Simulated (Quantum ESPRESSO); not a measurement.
# Band extrema and thermoelectric coefficients of YSb (invented, zincblende type), part 2 of 5

Wanted: the gap, valleys, effective masses and constant-relaxation-time transport of YSb (invented, zincblende type).

Quantum ESPRESSO 7.5; DFT PBE, scalar-relativistic, plane waves, SSSP efficiency pseudopotentials.

So far, gap on the ground-state mesh (eV): step 2 (a first look on a coarse mesh) 1.60.

**3. Relaxation**

Gaps and masses hang on the geometry, which is therefore relaxed at this level first.

Contents of relax.in:

```
&CONTROL
  calculation   = 'vc-relax'
  prefix        = 'x'
  outdir        = './tmp'
  pseudo_dir    = './pseudo'
  tprnfor       = .true.
  tstress       = .true.
  forc_conv_thr = 2.0d-05
  etot_conv_thr = 1.0d-07
  nstep         = 40
/
&SYSTEM
  ibrav       = 0
  nat         = 2
  ntyp        = 2
  ecutwfc     = 45.0
  ecutrho     = 360.0
  occupations = 'fixed'
  nbnd        = 15
/
&ELECTRONS
  conv_thr         = 1.0d-11
  mixing_beta      = 0.7
  electron_maxstep = 100
/
&IONS
/
&CELL
  press_conv_thr = 0.1
/
ATOMIC_SPECIES
 Y      88.9058  Y.upf
 Sb    121.7600  Sb.upf
CELL_PARAMETERS angstrom
     0.000000000    3.833610000    3.833610000
     3.833610000    0.000000000    3.833610000
     3.833610000    3.833610000    0.000000000
ATOMIC_POSITIONS crystal
 Y      0.000000000   0.000000000   0.000000000
 Sb     0.250000000   0.250000000   0.250000000
K_POINTS automatic
 6 6 6 0 0 0
```

Launch:

```
OMP_NUM_THREADS=1 mpirun -n 4 pw.x -nk 4 -in relax.in > relax.out
```

What it wrote:

```text
[banner, memory and clock lines left out]
Program PWSCF v.7.5

     Message from routine setup:
     using ibrav=0 with symmetry is DISCOURAGED, use correct ibrav instead

     G-vector sticks info

     bravais-lattice index     =            0
     lattice parameter (alat)  =      10.2452  a.u.
     unit-cell volume          =     760.4145 (a.u.)^3
     number of atoms/cell      =            2
     number of atomic types    =            2
     number of electrons       =        26.00
     number of Kohn-Sham states=           15
     kinetic-energy cutoff     =      45.0000  Ry
     charge density cutoff     =     360.0000  Ry
     scf convergence threshold =      1.0E-11
     mixing beta               =       0.7000
     number of iterations used =            8  plain     mixing
     energy convergence thresh.=      1.0E-07
     force convergence thresh. =      2.0E-05
     press convergence thresh. =      1.0E-01
     Exchange-correlation=  SLA  PW   PBX  PBC
                           (   1   4   3   4   0   0   0)
     nstep                     =           40

     celldm(1)=  10.245232  celldm(2)=   0.000000  celldm(3)=   0.000000
     celldm(4)=   0.000000  celldm(5)=   0.000000  celldm(6)=   0.000000

     crystal axes: (cart. coord. in units of alat)
               a(1) = (   0.000000   0.707107   0.707107 )
               a(2) = (   0.707107   0.000000   0.707107 )
               a(3) = (   0.707107   0.707107   0.000000 )

     reciprocal axes: (cart. coord. in units 2 pi/alat)
               b(1) = ( -0.707107  0.707107  0.707107 )
               b(2) = (  0.707107 -0.707107  0.707107 )
               b(3) = (  0.707107  0.707107 -0.707107 )

     PseudoPot. # 1 for Y  read from file:
     ./pseudo/Y.upf
     Pseudo is Ultrasoft + core correction, Zval = 11.0
     Using radial grid of  885 points,  6 beta functions with:
                l(1) =   0
                l(2) =   0
                l(3) =   1
                l(4) =   1
                l(5) =   2
                l(6) =   2
     Q(r) pseudized with  6 coefficients,  rinner =    1.200   1.200   1.200
                                                       1.200   1.200

     PseudoPot. # 2 for Sb read from file:
     ./pseudo/Sb.upf
     Pseudo is Ultrasoft + core correction, Zval = 15.0
     Using radial grid of  891 points,  6 beta functions with:
                l(1) =   0
                l(2) =   0
                l(3) =   1
                l(4) =   1
                l(5) =   2
                l(6) =   2
     Q(r) pseudized with  8 coefficients,  rinner =    1.350   1.350   1.350
                                                       1.350   1.350

     atomic species   valence    mass     pseudopotential
     Y                11.00    88.90580     Y ( 1.00)
     Sb               15.00   121.76000     Sb( 1.00)

     24 Sym. Ops. (no inversion) found

   Cartesian axes

     site n.     atom                  positions (alat units)
         1        Y      tau(   1) = (   0.0000000   0.0000000   0.0000000  )
         2        Sb     tau(   2) = (   0.3535534   0.3535534   0.3535534  )

     number of k points=    16
                       cart. coord. in units 2pi/alat
        k(    1) = (   0.0000000   0.0000000   0.0000000), wk =   0.0092593
        k(    2) = (   0.1178511   0.1178511  -0.1178511), wk =   0.0740741
        k(    3) = (   0.2357023   0.2357023  -0.2357023), wk =   0.0740741
        k(    4) = (  -0.3535534  -0.3535534   0.3535534), wk =   0.0370370
        k(    5) = (   0.2357023   0.0000000  -0.0000000), wk =   0.0555556
        k(    6) = (   0.3535534   0.1178511  -0.1178511), wk =   0.2222222
        k(    7) = (  -0.2357023  -0.4714045   0.4714045), wk =   0.2222222
        k(    8) = (  -0.1178511  -0.3535534   0.3535534), wk =   0.2222222
        k(    9) = (   0.0000000  -0.2357023   0.2357023), wk =   0.1111111
        k(   10) = (   0.4714045   0.0000000  -0.0000000), wk =   0.0555556
        k(   11) = (  -0.1178511  -0.5892557   0.5892557), wk =   0.2222222
        k(   12) = (  -0.0000000  -0.4714045   0.4714045), wk =   0.1111111
        k(   13) = (  -0.7071068   0.0000000   0.0000000), wk =   0.0277778
        k(   14) = (  -0.2357023  -0.4714045   0.7071068), wk =   0.2222222
        k(   15) = (  -0.1178511  -0.3535534   0.5892557), wk =   0.2222222
        k(   16) = (  -0.7071068   0.2357023   0.0000000), wk =   0.1111111

     Dense  grid:    87651 G-vectors     FFT dimensions: (  64,  64,  64)

     Smooth grid:    30923 G-vectors     FFT dimensions: (  45,  45,  45)

     Check: negative core charge=   -0.000003

     Initial potential from superposition of free atoms

     starting charge      24.9955, renormalised to      26.0000

     negative rho (up, down):  4.542E-02 0.000E+00
     Starting wfcs are   22 randomized atomic wfcs

     per-process dynamical memory:    67.2 Mb

     Self-consistent Calculation

     iteration #  1     ecut=    45.00 Ry     beta= 0.70
     Davidson diagonalization with overlap
     ethr =  1.00E-02,  avg # of iterations =  2.0

     negative rho (up, down):  4.308E-02 0.000E+00

     total energy              =    -272.34681223 Ry
     estimated scf accuracy    <       0.53318137 Ry

     iteration #  2     ecut=    45.00 Ry     beta= 0.70
     Davidson diagonalization with overlap
     ethr =  2.05E-03,  avg # of iterations =  3.1

     negative rho (up, down):  4.407E-02 0.000E+00

     total energy              =    -272.48626840 Ry
     estimated scf accuracy    <       0.03300911 Ry

     iteration #  3     ecut=    45.00 Ry     beta= 0.70
     Davidson diagonalization with overlap
     ethr =  1.27E-04,  avg # of iterations =  2.7

     negative rho (up, down):  4.390E-02 0.000E+00

     total energy              =    -272.49234106 Ry
     estimated scf accuracy    <       0.00146906 Ry

     iteration #  4     ecut=    45.00 Ry     beta= 0.70
     Davidson diagonalization with overlap
     ethr =  5.65E-06,  avg # of iterations =  6.9

     negative rho (up, down):  4.387E-02 0.000E+00

     total energy              =    -272.49295506 Ry
     estimated scf accuracy    <       0.00097818 Ry

     iteration #  5     ecut=    45.00 Ry     beta= 0.70
     Davidson diagonalization with overlap
     ethr =  3.76E-06,  avg # of iterations =  3.0

     negative rho (up, down):  4.378E-02 0.000E+00

     total energy              =    -272.49299648 Ry
     estimated scf accuracy    <       0.00012789 Ry

     iteration #  6     ecut=    45.00 Ry     beta= 0.70
     Davidson diagonalization with overlap
     ethr =  4.92E-07,  avg # of iterations =  5.0

[...]
Using radial grid of  891 points,  6 beta functions with:
                l(1) =   0
                l(2) =   0
                l(3) =   1
                l(4) =   1
                l(5) =   2
                l(6) =   2
     Q(r) pseudized with  8 coefficients,  rinner =    1.350   1.350   1.350
                                                       1.350   1.350

     atomic species   valence    mass     pseudopotential
     Y                11.00    88.90580     Y ( 1.00)
     Sb               15.00   121.76000     Sb( 1.00)

     24 Sym. Ops. (no inversion) found

   Cartesian axes

     site n.     atom                  positions (alat units)
         1        Y      tau(   1) = (   0.0000000  -0.0000000  -0.0000000  )
         2        Sb     tau(   2) = (   0.3204591   0.3204591   0.3204591  )

     number of k points=    16
                       cart. coord. in units 2pi/alat
[...]
k(    9) = (  -0.0000000  -0.2600436   0.2600436), wk =   0.1111111
        k(   10) = (   0.5200872  -0.0000000   0.0000000), wk =   0.0555556
        k(   11) = (  -0.1300218  -0.6501090   0.6501090), wk =   0.2222222
        k(   12) = (  -0.0000000  -0.5200872   0.5200872), wk =   0.1111111
        k(   13) = (  -0.7801308  -0.0000000   0.0000000), wk =   0.0277778
        k(   14) = (  -0.2600436  -0.5200872   0.7801308), wk =   0.2222222
        k(   15) = (  -0.1300218  -0.3900654   0.6501090), wk =   0.2222222
        k(   16) = (  -0.7801308   0.2600436   0.0000000), wk =   0.1111111

     Dense  grid:    65427 G-vectors     FFT dimensions: (  60,  60,  60)

     Smooth grid:    23049 G-vectors     FFT dimensions: (  40,  40,  40)

     Check: negative core charge=   -0.000004

     Initial potential from superposition of free atoms

     starting charge      24.9955, renormalised to      26.0000

[...]
Starting wfcs are   22 randomized atomic wfcs

     per-process dynamical memory:    56.3 Mb

     Self-consistent Calculation

[...]
total energy              =    -272.54481264 Ry
[...]
iteration #  9     ecut=    45.00 Ry     beta= 0.70
     Davidson diagonalization with overlap
     ethr =  4.40E-09,  avg # of iterations =  3.9

[...]
total energy              =    -272.54481301 Ry
     estimated scf accuracy    <       0.00000002 Ry

     iteration # 10     ecut=    45.00 Ry     beta= 0.70
     Davidson diagonalization with overlap
     ethr =  7.25E-11,  avg # of iterations =  3.9

[...]
total energy              =    -272.54481299 Ry
     estimated scf accuracy    <       0.00000005 Ry

     iteration # 11     ecut=    45.00 Ry     beta= 0.70
     Davidson diagonalization with overlap
     ethr =  7.25E-11,  avg # of iterations =  3.4

     negative rho (up, down):  4.255E-02 0.000E+00

     total energy              =    -272.54481300 Ry
     estimated scf accuracy    <          1.9E-09 Ry

     iteration # 12     ecut=    45.00 Ry     beta= 0.70
     Davidson diagonalization with overlap
     ethr =  7.18E-12,  avg # of iterations =  4.4

     negative rho (up, down):  4.255E-02 0.000E+00

     total energy              =    -272.54481300 Ry
     estimated scf accuracy    <          5.3E-10 Ry

     iteration # 13     ecut=    45.00 Ry     beta= 0.70
     Davidson diagonalization with overlap
     ethr =  2.05E-12,  avg # of iterations =  3.1

     negative rho (up, down):  4.255E-02 0.000E+00

     total energy              =    -272.54481300 Ry
     estimated scf accuracy    <          1.0E-11 Ry

     iteration # 14     ecut=    45.00 Ry     beta= 0.70
     Davidson diagonalization with overlap
     ethr =  1.00E-13,  avg # of iterations =  3.2

     negative rho (up, down):  4.255E-02 0.000E+00

     total energy              =    -272.54481300 Ry
     estimated scf accuracy    <          1.4E-11 Ry

     iteration # 15     ecut=    45.00 Ry     beta= 0.70
     Davidson diagonalization with overlap
     ethr =  1.00E-13,  avg # of iterations =  2.0

     negative rho (up, down):  4.255E-02 0.000E+00

     total energy              =    -272.54481300 Ry
     estimated scf accuracy    <          5.7E-13 Ry

     iteration # 16     ecut=    45.00 Ry     beta= 0.70
     Davidson diagonalization with overlap
     ethr =  1.00E-13,  avg # of iterations =  1.0

     negative rho (up, down):  4.255E-02 0.000E+00

     End of self-consistent calculation

          k = 0.0000 0.0000 0.0000 (  2891 PWs)   bands (ev):

[...]
k = 0.1300 0.1300-0.1300 (  2860 PWs)   bands (ev):

[...]
k = 0.2600 0.2600-0.2600 (  2899 PWs)   bands (ev):

[...]
k = 0.2600-0.0000 0.0000 (  2874 PWs)   bands (ev):

[...]
k = 0.3901 0.1300-0.1300 (  2884 PWs)   bands (ev):

[...]
k =-0.2600-0.5201 0.5201 (  2879 PWs)   bands (ev):

[...]
k =-0.1300-0.3901 0.3901 (  2898 PWs)   bands (ev):

[...]
k =-0.0000-0.2600 0.2600 (  2882 PWs)   bands (ev):

   -37.1500 -21.4852 -21.4846 -21.4817 -21.4624 -21.4622 -17.1235 -17.1102
   -17.1054  -2.3530   4.0154   4.7663   4.9051   7.6835   8.0863

          k = 0.5201-0.0000 0.0000 (  2870 PWs)   bands (ev):

   -37.1497 -21.4831 -21.4831 -21.4796 -21.4629 -21.4617 -17.1336 -17.1143
   -17.1143  -2.1292   3.6207   5.0775   5.0775   6.9279   8.8232

          k =-0.1300-0.6501 0.6501 (  2892 PWs)   bands (ev):

   -37.1495 -21.4826 -21.4825 -21.4775 -21.4630 -21.4618 -17.1408 -17.1192
   -17.1161  -1.9871   3.6138   4.8846   5.1689   6.9038   8.0293

          k =-0.0000-0.5201 0.5201 (  2894 PWs)   bands (ev):

   -37.1495 -21.4831 -21.4826 -21.4770 -21.4626 -21.4621 -17.1400 -17.1227
   -17.1136  -1.9862   3.9963   4.2996   5.1322   7.1004   7.9905

          k =-0.7801-0.0000 0.0000 (  2874 PWs)   bands (ev):

   -37.1494 -21.4821 -21.4821 -21.4773 -21.4632 -21.4616 -17.1440 -17.1184
   -17.1184  -1.9389   3.4276   5.2493   5.2493   6.7178   7.8995

          k =-0.2600-0.5201 0.7801 (  2902 PWs)   bands (ev):

   -37.1496 -21.4836 -21.4831 -21.4783 -21.4627 -21.4620 -17.1367 -17.1178
   -17.1125  -2.0810   3.7906   4.6577   5.0779   7.2843   8.0043

          k =-0.1300-0.3901 0.6501 (  2886 PWs)   bands (ev):

   -37.1495 -21.4831 -21.4826 -21.4770 -21.4626 -21.4621 -17.1405 -17.1209
   -17.1148  -1.9862   3.9695   4.3393   5.1260   7.0761   7.9689

          k =-0.7801 0.2600 0.0000 (  2888 PWs)   bands (ev):

   -37.1494 -21.4826 -21.4822 -21.4768 -21.4629 -21.4619 -17.1416 -17.1208
   -17.1185  -1.9397   3.7626   4.6246   5.1908   6.7783   7.9185

     highest occupied, lowest unoccupied level (ev):     5.2493    6.7178

!    total energy              =    -272.54481300 Ry
     estimated scf accuracy    <          2.0E-14 Ry

     The total energy is the sum of the following terms:
     one-electron contribution =    -147.26043471 Ry
     hartree contribution      =      81.62974199 Ry
     xc contribution           =     -65.96826876 Ry
     ewald contribution        =    -140.94585153 Ry

     convergence has been achieved in  16 iterations

     negative rho (up, down):  4.255E-02 0.000E+00

     Forces acting on atoms (cartesian axes, Ry/au):

     atom    1 type  1   force =     0.00000000    0.00000000   -0.00000000
     atom    2 type  2   force =     0.00000000    0.00000000    0.00000000

     Total force =     0.000000     Total SCF correction =     0.000000

     Computing stress (Cartesian axis) and pressure

     negative rho (up, down):  4.255E-02 0.000E+00
          total   stress  (Ry/bohr**3)                   (kbar)     P=       -1.17
  -0.00000792  -0.00000000  -0.00000000           -1.17       -0.00       -0.00
  -0.00000000  -0.00000792  -0.00000000           -0.00       -1.17       -0.00
  -0.00000000  -0.00000000  -0.00000792           -0.00       -0.00       -1.17

     XML data file, charge density, pseudopotentials, collected wavefunctions
```

Elapsed: 58 s, on 4 MPI ranks of AMD EPYC 9R45 (Zen 5), shared host; peak memory 0.17 GiB; 3.9 min of CPU time.

Step by step:

| step | energy less that of the first step (eV) | largest force (eV/Å) | volume (Å³) |
| --- | --- | --- | --- |
| 1 | 0.0000 | 0.0000 | 112.68 |
| 2 | -0.1340 | 0.0000 | 109.15 |
| 3 | -0.3157 | 0.0000 | 103.99 |
| 4 | -0.5353 | 0.0000 | 96.56 |
| 5 | -0.7074 | 0.0000 | 86.09 |
| 6 | -0.7134 | 0.0000 | 83.43 |
| 7 | -0.7138 | 0.0000 | 83.93 |
| 8 | -0.7138 | 0.0000 | 83.91 |
| 9 | -0.7041 | 0.0000 | 83.91 |

| conventional cell, symmetrised | before | after | change |
| --- | --- | --- | --- |
| a (Å) | 7.667 | 6.950 | -9.4 % |
| b (Å) | 7.667 | 6.950 | -9.4 % |
| c (Å) | 7.667 | 6.950 | -9.4 % |
| volume (Å³/atom) | 56.34 | 41.95 | -25.5 % |

The relaxed structure:

```
Y Sb
1.0
     0.00000    3.47477    3.47477
     3.47477    0.00000    3.47477
     3.47477    3.47477    0.00000
Y Sb
1 1
Direct
  0.00000 0.00000 0.00000
  0.25000 0.25000 0.25000
```

Numbers from this step:

- free energy: -3708.1611 eV
- energy per atom: -1854.0805 eV
- volume per atom: 41.95 Å³
- pressure: -0.1170 GPa
- gap on the ground-state mesh: 1.469 eV

The cell shrank by 25.5 % in volume.

(Continued in part 3 of 5.)

[Launcher and loader lines and one remark on files are left out of these logs.]

[Logs are printed without paths, hosts, clocks, repeated set-up lines and the standing remarks that a program may print on its own settings, such as how far it seeks lower states.]

[Hosts, paths, dates, database ids (printed as entryN), source tags and the programs' standing remarks are cut or masked in the printed files.]
